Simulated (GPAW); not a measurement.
# TiPd3 (Pm-3m): the Pd L₃ absorption edge, part 2 of 3

What does one-electron theory with a core hole give for the Pd L₃ edge of TiPd3 (Pm-3m)?

GPAW 26.7.0; X-ray absorption from dipole matrix elements to empty bands, plane-wave PAW LDA.

So far. Step 2 (Ground state of the crystal): The mesh shows no gap, so the system is treated as a metal and the core electron is put at the Fermi level (neutral cell). Step 3 (Spectrum without a core hole, Pd atom 1): Main maxima below 30 eV (height): 1.0 eV (2.60), 13.4 eV (1.15), 21.2 eV (0.90) and 27.8 eV (1.15). At an L edge the dipole rule selects empty d (and weakly s) states on the absorber, and the strong line at the onset measures the empty part of its d band.

## (5) Spectrum with XCH, Pd atom 1

The holes are 6.6 Å apart. In GPAW the data set carries the hole's charge, so charge=0 means a charged cell and charge=-1 a neutral one. The excited electron is kept in the cell, where it fills the lowest empty states and screens the hole. After the field has converged, empty bands are computed with the density fixed and the dipole matrix elements are summed.

The input, xas.py:

```python
import numpy as np
from ase import Atoms
from ase.parallel import parprint, paropen
from gpaw import GPAW, PW, FermiDirac, Mixer, MixerDif, setup_paths
from gpaw.test import gen
setup_paths.insert(0, '.')
gen('Pd', name='fch2p', xcname='LDA', corehole=(2, 1, 1), write_xml=True)
from gpaw.mpi import world
world.barrier()

atoms = Atoms('Pd12Ti4',
    cell=[[3.82, 3.82, 3.82],
     [-3.82, 3.82, -3.82],
     [-3.82, -3.82, 3.82]],
    scaled_positions=[[0.25, 0, 0.75],
     [0.25, 0.5, 0.25],
     [0.75, 0, 0.25],
     [0.75, 0.5, 0.75],
     [0.25, 0.75, 0],
     [0.25, 0.25, 0.5],
     [0.75, 0.75, 0.5],
     [0.75, 0.25, 0],
     [0.5, 0.25, 0.25],
     [0.5, 0.75, 0.75],
     [0, 0.25, 0.75],
     [0, 0.75, 0.25],
     [0, 0, 0],
     [0, 0.5, 0.5],
     [0.5, 0, 0.5],
     [0.5, 0.5, 0]],
    pbc=True)
atoms.calc = calc = GPAW(legacy_gpaw=True, mode=PW(430), xc='LDA', setups={0: 'fch2p'},
    kpts={'size': (4, 4, 4), 'gamma': True}, occupations=FermiDirac(0.1),
    charge=-1, mixer=Mixer(0.1, 5, 50), maxiter=150,
    convergence={'density': 0.0001}, txt='scf.txt')
energy = atoms.get_potential_energy() + calc.get_reference_energy()
ef = calc.get_fermi_level()
out = dict(energy=energy, fermi=ef, forces=atoms.get_forces().tolist())
parprint(f'all-electron energy {energy:.4f} eV, Fermi level {ef:.4f} eV')
ev = np.array([[calc.get_eigenvalues(k, s) for k in range(len(calc.get_ibz_k_points()))] for s in range(calc.get_number_of_spins())])
out['homo'], out['lumo'], out['counts'] = ev[ev < ef].max(), ev[ev > ef].min(), sorted(set((ev < ef).sum((0, 2)).tolist()))
out['filled'] = (ev[:, 0] < ef).sum(1).tolist()

from ase.units import Ha
from gpaw.xas import dipole_matrix_elements
nb = int(calc.get_number_of_electrons() / 2) + 215
top, nb = nb, nb + 8 + nb // 12
nscf = calc.fixed_density(kpts={'size': (5, 5, 5), 'gamma': True}, nbands=nb,
    convergence={'bands': top, 'eigenstates': 1e-5}, maxiter=60, txt='nscf.txt')
cell = atoms.cell.array
ops = [cell.T @ U.T @ np.linalg.inv(cell.T) for U in nscf.wfs.kd.symmetry.op_scc]
E = np.arange(-6, 34, 0.1)
fwhm = np.interp(E, [4, 25], [2.25, 3.5])
Y, X, zero, highest = 0, 0, 1e9, 1e9
for spin in range(nscf.get_number_of_spins()):
    wfs = nscf.wfs
    A = dipole_matrix_elements(wfs.setups[0])
    eps = np.zeros((wfs.kd.nibzkpts, nb))
    d = np.zeros((3, A.shape[1], wfs.kd.nibzkpts, nb), complex)
    for kpt in wfs.kpt_u:
        if kpt.s == spin and 0 in kpt.P_ani:
            eps[kpt.k] = kpt.eps_n * Ha
            d[:, :, kpt.k] = (kpt.weight * wfs.nspins / 2) ** 0.5 * np.inner(A, kpt.P_ani[0])
    world.sum(eps)
    world.sum(d)
    T = np.einsum('amkn,bmkn->abkn', d, d.conj()).real
    T = sum(np.einsum('ai,ijkn,bj->abkn', R, T, R) for R in ops) / len(ops)
    empty = eps > ef
    zero, highest = min(zero, eps[empty].min()), min(highest, eps[:, top - 1].min())
    lines = [(eps, T, empty)] if spin == 0 else lines + [(eps, T, empty)]
for eps, T, empty in lines:
    f = np.einsum('aakn->akn', T).reshape(3, -1)
    x = eps.ravel() - zero
    w = np.interp(x, E, fwhm) / 2.35482
    g = np.exp(-0.5 * ((E[:, None] - x) / w) ** 2) / (w * (2 * np.pi) ** 0.5)
    Y = Y + (f * empty.ravel()) @ g.T
    X = X + (f * ~empty.ravel()) @ g.T
out.update(E=E.round(2).tolist(), xas=Y.tolist(), xes=X.tolist(), zero=zero, valid=highest - zero, nk=len(eps), nb=nb)
for i in range(0, len(E), 10):
    parprint(f'{E[i]:7.2f}', *(f'{v:10.3e}' for v in Y[:, i]))
import json
with paropen('out.json', 'w') as f:
    json.dump(out, f)
```

On the command line:

```console
> OMP_NUM_THREADS=1 mpirun -n 4 gpaw python xas.py
```

Numbers of over 12 decimals in the logs are rounded to 6 here.

The log of the run:

```text
Input parameters:
  charge: -1
  convergence: {density: 0.0001}
  kpts: {gamma: True,
         size: (4, 4, 4)}
  maxiter: 150
  mixer: {backend: pulay,
          beta: 0.1,
          method: separate,
          nmaxold: 5,
          weight: 50}
  mode: {ecut: 430.0,
         name: pw}
  occupations: {fixmagmom: False,
                name: fermi-dirac,
                width: 0.1}
  setups: {0: fch2p}

Initialize ...

[... PAW data sets ...]

Reference energy: -1734652.989007  # eV

Spin-paired calculation

[... convergence settings ...]
Symmetries present (total): 4
  [... symmetry matrices ...]

64 k-points: 4 x 4 x 4 Monkhorst-Pack grid + [1/8,1/8,1/8]
18 k-points in the irreducible part of the Brillouin zone
       k-points in crystal coordinates                weights
   0:     0.00000000    0.00000000    0.00000000          1/64
   1:     0.00000000    0.25000000    0.00000000          2/64
   2:     0.00000000    0.50000000    0.00000000          1/64
   3:     0.25000000   -0.25000000    0.25000000          2/64
   4:     0.25000000    0.00000000   -0.25000000          2/64
   5:     0.25000000    0.00000000    0.00000000          8/64
   6:     0.25000000    0.25000000   -0.25000000          4/64
   7:     0.25000000    0.25000000    0.25000000          2/64
   8:     0.25000000    0.50000000   -0.25000000          2/64
   9:     0.25000000    0.50000000    0.00000000          8/64
          ...
  17:     0.50000000    0.50000000    0.50000000          1/64

Wave functions: Plane wave expansion
  Cutoff energy: 430.000 eV
  Number of coefficients (min, max): 4505, 4552
  Pulay-stress correction: 0.000000 eV/Ang^3 (de/decut=0.000000)
  Using FFTW library
  Wavefunction extrapolation:
    Improved wavefunction reuse through dual PAW basis

Occupation numbers: Fermi-Dirac:
  width: 0.1000  # eV

Eigensolver
   Davidson(niter=2)

Densities:
  Coarse grid: 32*32*32 grid
  Fine grid: 64*64*64 grid
  Total Charge: 0.000000

Density mixing:
  Method: separate
  Backend: pulay
  Linear mixing parameter: 0.1
  old densities: 5
  Width of damping distribution: 1.1
  Damping of long wavelength oscillations: 50

[... Hamiltonian set-up ...]
Number of atoms: 16
Number of atomic orbitals: 196
Number of bands in calculation: 149
Number of valence electrons: 241
Bands to converge: occupied

... initialized

Initializing position-dependent things.

Density initialized from atomic densities
Creating initial wave functions:
  149 bands from LCAO basis set

              Pd        Pd
               Pd Ti     Pd
          PdPd     Pd
             Pd     Ti

       Pd     Pd
        Ti     Pd Ti
          Pd

Atomic positions and initial magnetic moments

Positions:
   0 Pd    -1.910000   -1.910000    3.820000    ( 0.0000,  0.0000,  0.0000)
   1 Pd    -1.910000    1.910000    0.000000    ( 0.0000,  0.0000,  0.0000)
   2 Pd     1.910000    1.910000    3.820000    ( 0.0000,  0.0000,  0.0000)
   3 Pd    -1.910000    1.910000    3.820000    ( 0.0000,  0.0000,  0.0000)
   4 Pd    -1.910000    3.820000   -1.910000    ( 0.0000,  0.0000,  0.0000)
   5 Pd    -1.910000    0.000000    1.910000    ( 0.0000,  0.0000,  0.0000)
   6 Pd    -1.910000    3.820000    1.910000    ( 0.0000,  0.0000,  0.0000)
[...]
13 Ti    -3.820000    0.000000    0.000000    ( 0.0000,  0.0000,  0.0000)
  14 Ti     0.000000    0.000000    3.820000    ( 0.0000,  0.0000,  0.0000)
  15 Ti     0.000000    3.820000    0.000000    ( 0.0000,  0.0000,  0.0000)

Unit cell:
           periodic     x           y           z      points  spacing
  1. axis:    yes    3.820000    3.820000    3.820000    32     0.1688
  2. axis:    yes   -3.820000    3.820000   -3.820000    32     0.1688
  3. axis:    yes   -3.820000   -3.820000    3.820000    32     0.1688

  Lengths:   6.616434   6.616434   6.616434
  Angles:  109.471221 109.471221 109.471221

Effective grid spacing dv^(1/3) = 0.1895

iter:   1  -157.772071
iter:   2  -123.242332   -0.36  -0.98
iter:   3  -113.417197   -1.19  -1.31
iter:   4  -113.015606   -0.50  -1.45
iter:   5  -112.569021   -1.02  -1.54
iter:   6  -112.039086   -2.50  -1.80
iter:   7  -108.430369   -1.76  -1.82
iter:   8  -108.014715   -2.01  -2.11
iter:   9  -107.996951   -3.01  -2.77
iter:  10  -107.991730c  -3.39  -2.86
iter:  11  -107.988830c  -3.67  -2.99
iter:  12  -107.987301c  -4.62  -2.96
iter:  13  -107.986655c  -4.94  -3.07
iter:  14  -107.984794c  -5.18  -3.17
iter:  15  -107.984165c  -5.08  -3.58
iter:  16  -107.984038c  -5.49  -3.99
iter:  17  -107.983964c  -5.93  -4.07c
iter:  18  -107.983950c  -6.78  -4.22c
iter:  19  -107.983954c  -6.37  -4.30c
iter:  20  -107.983947c  -7.59c -4.84c

Converged after 20 iterations.

Dipole moment: (-0.168127, -0.168127, 0.000000) |e|*Ang

Energy contributions relative to reference atoms: (reference = -1734652.989007)

Kinetic:        +35.593364
Potential:      -84.074131
External:        +0.000000
XC:             -57.783729
Entropy (-ST):   -0.379563
Local:           -1.529670
SIC:             +0.000000
--------------------------
Free energy:   -108.173728
Extrapolated:  -107.983947

Showing only first 2 kpts
 Kpt  Band  Eigenvalues  Occupancy
  0   118     10.68350    1.99737
  0   119     11.52099    0.29792
  0   120     11.52099    0.29792
  0   121     11.57405    0.18669

  1   118     10.28348    1.99995
  1   119     11.63062    0.11050
  1   120     11.64132    0.09984
[...]
Fermi level: 11.34671

No gap
No difference between direct/indirect transitions

Forces in eV/Ang:
  0 Pd    0.00000    0.00000    0.00000
  1 Pd   -0.00000    0.00000    0.00000
  2 Pd   -0.00000   -0.00000    0.00000
  3 Pd    0.00000   -0.00000    0.00000
  4 Pd   -0.00002   -0.19936    0.05833
  5 Pd    0.00002    0.19936   -0.05833
  6 Pd   -0.00002   -0.19936   -0.05833
[...]
13 Ti    0.43009   -0.43009    0.00000
 14 Ti    0.43009    0.43009    0.00000
 15 Ti   -0.43009    0.43009    0.00000
Scalar-relativistic atomic LDA calculation for Pd (Palladium, Z=46)
Core hole in 2p state (2p occupation: 5.0)
600 radial gridpoints.
|------------------------------------------------|
|------------------------------------------------|
[... the atom generator's iteration count ...]

Energy contributions:
-------------------------
Kinetic:    +5098.428595
XC:          -134.424208
Potential:  -9883.942445
-------------------------
Total:      -4919.938057

state      eigenvalue         ekin         rmax
-----------------------------------------------
1s^2.0 :  -892.398049  1124.251513        0.021
2s^2.0 :  -133.384537   234.323541        0.116
2p^5.0 :  -120.666908   224.407343        0.093
3s^2.0 :   -24.790166    65.749778        0.338
3p^6.0 :   -20.481673    61.454361        0.330
3d^10.0:   -13.571243    56.309536        0.274
4s^2.0 :    -3.686875    16.689598        0.832
4p^6.0 :    -2.413100    13.900480        0.883
4d^10.0:    -0.589396     7.913861        1.033
5p^0.0 :    -0.231427     1.055959        3.018
5s^0.0 :    -0.414986     1.827655        2.391
-----------------------------------------------
(units: Bohr and Hartree)

Generating PAW setup
Kinetic energy of the core from tauc = 5053.991019200544
Cutoffs:
rc(s)=2.320
rc(p)=2.570
rc(d)=2.320
rc(vbar)=2.300
rc(comp)=2.250
rc(nct)=2.570

Kinetic energy of the core states: 4935.887101
Charge: 1.0
Core electrons: 29.0
Valence electrons: 16.0
Pseudo-core charge: 0.058290
Shape function alpha=1.975
Pseudo-electron charge 4.505477
state    eigenvalue         norm
--------------------------------
5s(0) :    -0.414986     1.036677
*s    :     0.585014
4p(6) :    -2.413100     0.084719
5p(0) :    -0.231427     1.008365
4d(10):    -0.589396     0.393887
*d    :     0.410604
--------------------------------

Diagonalizing with gridspacing h=0.050

state   all-electron     PAW
-------------------------------
5s:      -0.414986    -0.415297
4p:      -2.413100    -2.413438
4d:      -0.589396    -0.590147
*f:                   -0.016713
-------------------------------
all-electron energy -1734760.9730 eV, Fermi level 11.3467 eV
[...]
31.00  3.400e-06  3.400e-06  3.347e-06
  32.00  2.946e-06  2.946e-06  2.896e-06
  33.00  2.827e-06  2.827e-06  2.773e-06
```

Run time: 10 min. Hardware: 4 MPI ranks of Arm Neoverse V2, shared host; peak memory 0.76 GiB.

The Pd L₃ spectrum, Pd atom 1, excited-electron core hole (neutral cell) (energy from the lowest empty level; intensity scaled to a mean of 1 over the first 20 eV):

| E (eV) | intensity |
| --- | --- |
| -2.0 | 0.06 |
| -1.5 | 0.20 |
| -1.0 | 0.49 |
| -0.5 | 0.95 |
| 0.0 | 1.44 |
| 0.5 | 1.73 |
| 1.0 | 1.70 |
| 1.5 | 1.39 |
| 2.0 | 1.01 |
| 2.5 | 0.74 |
| 3.0 | 0.62 |
| 3.5 | 0.59 |
| 4.0 | 0.58 |
| 4.5 | 0.57 |
| 5.0 | 0.55 |
| 5.5 | 0.55 |
| 6.0 | 0.57 |
| 6.5 | 0.64 |
| 7.0 | 0.71 |
| 7.5 | 0.78 |
| 8.0 | 0.83 |
| 8.5 | 0.86 |
| 9.0 | 0.91 |
| 9.5 | 0.98 |
| 10.0 | 1.08 |
| 10.5 | 1.18 |
| 11.0 | 1.26 |
| 11.5 | 1.32 |
| 12.0 | 1.34 |
| 12.5 | 1.34 |
| 13.0 | 1.33 |
| 13.5 | 1.32 |
| 14.0 | 1.30 |
| 14.5 | 1.28 |
| 15.0 | 1.24 |
| 15.5 | 1.18 |
| 16.0 | 1.11 |
| 16.5 | 1.03 |
| 17.0 | 0.94 |
| 17.5 | 0.86 |
| 18.0 | 0.81 |
| 18.5 | 0.81 |
| 19.0 | 0.86 |
| 19.5 | 0.94 |
| 20.0 | 1.02 |
| 20.5 | 1.07 |
| 21.0 | 1.07 |
| 21.5 | 1.02 |
| 22.0 | 0.93 |
| 22.5 | 0.84 |
| 23.0 | 0.77 |
| 23.5 | 0.74 |
| 24.0 | 0.76 |
| 24.5 | 0.83 |
| 25.0 | 0.95 |
| 25.5 | 1.08 |
| 26.0 | 1.20 |
| 26.5 | 1.30 |
| 27.0 | 1.36 |
| 27.5 | 1.38 |
| 28.0 | 1.35 |
| 28.5 | 1.28 |
| 29.0 | 1.19 |
| 29.5 | 1.09 |
| 30.0 | 0.98 |
| 30.5 | 0.87 |
| 31.0 | 0.79 |
| 31.5 | 0.73 |
| 32.0 | 0.68 |

Main maxima below 30 eV (height): 0.6 eV (1.76), 12.2 eV (1.34), 20.8 eV (1.08) and 27.4 eV (1.38). 

## (6) Reference energy of the cell

The cell and mesh change for the next run, so it gets a reference energy of its own.

The input, scf.py:

```python
import numpy as np
from ase import Atoms
from ase.parallel import parprint, paropen
from gpaw import GPAW, PW, FermiDirac, Mixer, MixerDif, setup_paths
from gpaw.test import gen
setup_paths.insert(0, '.')
gen('Pd', name='nch2p', xcname='LDA', corehole=(2, 1, 0), write_xml=True)
from gpaw.mpi import world
world.barrier()

atoms = Atoms('Pd3Ti',
    cell=[[3.82, 0, 0],
     [0, 3.82, 0],
     [0, 0, 3.82]],
    scaled_positions=[[0.5, 0.5, 0],
     [0.5, 0, 0.5],
     [0, 0.5, 0.5],
     [0, 0, 0]],
    pbc=True)
atoms.calc = calc = GPAW(legacy_gpaw=True, mode=PW(430), xc='LDA', setups={0: 'nch2p'},
    kpts={'size': (6, 6, 6), 'gamma': True}, occupations=FermiDirac(0.1),
    charge=0, mixer=Mixer(0.1, 5, 50), maxiter=150,
    convergence={'density': 0.0001}, txt='scf.txt')
energy = atoms.get_potential_energy() + calc.get_reference_energy()
ef = calc.get_fermi_level()
out = dict(energy=energy, fermi=ef, forces=atoms.get_forces().tolist())
parprint(f'all-electron energy {energy:.4f} eV, Fermi level {ef:.4f} eV')
ev = np.array([[calc.get_eigenvalues(k, s) for k in range(len(calc.get_ibz_k_points()))] for s in range(calc.get_number_of_spins())])
out['homo'], out['lumo'], out['counts'] = ev[ev < ef].max(), ev[ev > ef].min(), sorted(set((ev < ef).sum((0, 2)).tolist()))
out['filled'] = (ev[:, 0] < ef).sum(1).tolist()
import json
with paropen('out.json', 'w') as f:
    json.dump(out, f)
```

On the command line:

```console
> OMP_NUM_THREADS=1 mpirun -n 4 gpaw python scf.py
```

The log of the run:

```text
Input parameters:
  convergence: {density: 0.0001}
  kpts: {gamma: True,
         size: (6, 6, 6)}
  maxiter: 150
  mixer: {backend: pulay,
          beta: 0.1,
          method: separate,
          nmaxold: 5,
          weight: 50}
  mode: {ecut: 430.0,
         name: pw}
  occupations: {fixmagmom: False,
                name: fermi-dirac,
                width: 0.1}
  setups: {0: nch2p}

Initialize ...

[...]
*s    :     0.867555
4p(6) :    -1.887839     0.106328
5p(0) :    -0.013094     0.999271
4d(10):    -0.158303     0.497587
*d    :     0.841697
--------------------------------

Diagonalizing with gridspacing h=0.050

state   all-electron     PAW
-------------------------------
5s:      -0.132445    -0.132631
4p:      -1.887839    -1.888259
4d:      -0.158303    -0.159049
*f:                    0.072864
-------------------------------
all-electron energy -434494.0089 eV, Fermi level 11.2004 eV
[key lines of the parts left out:]
Converged after 18 iterations.
Dipole moment: (-0.000000, -0.000000, -0.000000) |e|*Ang
Free energy:    -25.851794
Fermi level: 11.20038
```

Wall time 14 s (4 MPI ranks); peak memory 0.2 GiB.

## (7) Spectrum with XCH, Pd atom 1

A smaller cell brings the holes closer; here they are 3.8 Å apart.

Changed against the first core-hole run: supercell atoms from 16 to 4; the field's mesh follows (4×4×4 to 6×6×6).

Edit xas.py of step 5 so:

```diff
@@ -10,25 +10,13 @@
 
-atoms = Atoms('Pd12Ti4',
-    cell=[[3.82, 3.82, 3.82],
-     [-3.82, 3.82, -3.82],
-     [-3.82, -3.82, 3.82]],
-    scaled_positions=[[0.25, 0, 0.75],
-     [0.25, 0.5, 0.25],
-     [0.75, 0, 0.25],
-     [0.75, 0.5, 0.75],
-     [0.25, 0.75, 0],
-     [0.25, 0.25, 0.5],
-     [0.75, 0.75, 0.5],
-     [0.75, 0.25, 0],
-     [0.5, 0.25, 0.25],
-     [0.5, 0.75, 0.75],
-     [0, 0.25, 0.75],
-     [0, 0.75, 0.25],
-     [0, 0, 0],
+atoms = Atoms('Pd3Ti',
+    cell=[[3.82, 0, 0],
+     [0, 3.82, 0],
+     [0, 0, 3.82]],
+    scaled_positions=[[0.5, 0.5, 0],
+     [0.5, 0, 0.5],
      [0, 0.5, 0.5],
-     [0.5, 0, 0.5],
-     [0.5, 0.5, 0]],
+     [0, 0, 0]],
     pbc=True)
 atoms.calc = calc = GPAW(legacy_gpaw=True, mode=PW(430), xc='LDA', setups={0: 'fch2p'},
-    kpts={'size': (4, 4, 4), 'gamma': True}, occupations=FermiDirac(0.1),
+    kpts={'size': (6, 6, 6), 'gamma': True}, occupations=FermiDirac(0.1),
     charge=-1, mixer=Mixer(0.1, 5, 50), maxiter=150,
@@ -45,6 +33,7 @@
 from gpaw.xas import dipole_matrix_elements
-nb = int(calc.get_number_of_electrons() / 2) + 215
-top, nb = nb, nb + 8 + nb // 12
-nscf = calc.fixed_density(kpts={'size': (5, 5, 5), 'gamma': True}, nbands=nb,
-    convergence={'bands': top, 'eigenstates': 1e-5}, maxiter=60, txt='nscf.txt')
+nb = int(calc.get_number_of_electrons() / 2) + 56
+top = nb
+nscf = calc.fixed_density(kpts={'size': (6, 6, 6), 'gamma': True},
+    convergence={'eigenstates': 1.0}, txt='nscf.txt')
+nscf.diagonalize_full_hamiltonian(nbands=nb)
 cell = atoms.cell.array
```

On the command line:

```console
> OMP_NUM_THREADS=1 mpirun -n 4 gpaw python xas.py
```

The log of the run:

```text
Input parameters:
  charge: -1
  convergence: {density: 0.0001}
  kpts: {gamma: True,
         size: (6, 6, 6)}
  maxiter: 150
  mixer: {backend: pulay,
          beta: 0.1,
          method: separate,
          nmaxold: 5,
          weight: 50}
  mode: {ecut: 430.0,
         name: pw}
  occupations: {fixmagmom: False,
                name: fermi-dirac,
                width: 0.1}
  setups: {0: fch2p}

Initialize ...

[...]
*d    :     0.410604
--------------------------------

Diagonalizing with gridspacing h=0.050

state   all-electron     PAW
-------------------------------
5s:      -0.414986    -0.415297
4p:      -2.413100    -2.413438
4d:      -0.589396    -0.590147
*f:                   -0.016713
-------------------------------
all-electron energy -431278.8000 eV, Fermi level 11.5233 eV
[...]
32.00  2.977e-06  2.977e-06  2.912e-06
  33.00  2.960e-06  2.960e-06  2.892e-06
[key lines of the parts left out:]
Converged after 21 iterations.
Dipole moment: (0.000000, -0.000000, -0.000000) |e|*Ang
Free energy:    -30.454924
Fermi level: 11.52335
```

Run time: 54 s. Hardware: 4 MPI ranks; peak memory 0.38 GiB; 3.6 min of CPU time.

These settings depart from the first run's and aren't meant as converged.

Against the first run the r.m.s. difference is 5 %. The highest intensity below 24 eV stays at 0.6 eV.

| E (eV) | first run | this run |
| --- | --- | --- |
| -2.0 | 0.06 | 0.09 |
| -0.5 | 0.95 | 1.11 |
| 1.0 | 1.70 | 1.63 |
| 2.5 | 0.74 | 0.72 |
| 4.0 | 0.58 | 0.56 |
| 5.5 | 0.55 | 0.53 |
| 7.0 | 0.71 | 0.73 |
| 8.5 | 0.86 | 0.93 |
| 10.0 | 1.08 | 1.14 |
| 11.5 | 1.32 | 1.31 |
| 13.0 | 1.33 | 1.31 |
| 14.5 | 1.28 | 1.24 |
| 16.0 | 1.11 | 1.11 |
| 17.5 | 0.86 | 0.83 |
| 19.0 | 0.86 | 0.92 |
| 20.5 | 1.07 | 1.11 |
| 22.0 | 0.93 | 0.89 |
| 23.5 | 0.74 | 0.76 |
| 25.0 | 0.95 | 1.06 |
| 26.5 | 1.30 | 1.29 |
| 28.0 | 1.35 | 1.26 |
| 29.5 | 1.09 | 1.05 |
| 31.0 | 0.79 | 0.78 |

[end of part 2 of 3]

[Banner, clock and machine lines of the logs are left out without a mark of their own.]

[Logs are printed without paths, hosts, clocks, repeated set-up lines and the standing remarks that a program may print on its own settings, such as how far it seeks lower states.]

[Hosts, paths, dates, database ids (printed as entryN), source tags and the programs' standing remarks are cut or masked in the printed files.]

[Lists of maxima count a maximum above −3 eV only where it reaches 4 % of the highest in the window and stands out from its surroundings by 2 % of it (1.5 % where it reaches 55 %); shoulders and weaker maxima are passed over, and of the rest the first, up to two pre-edge ones and the few strongest are named.]
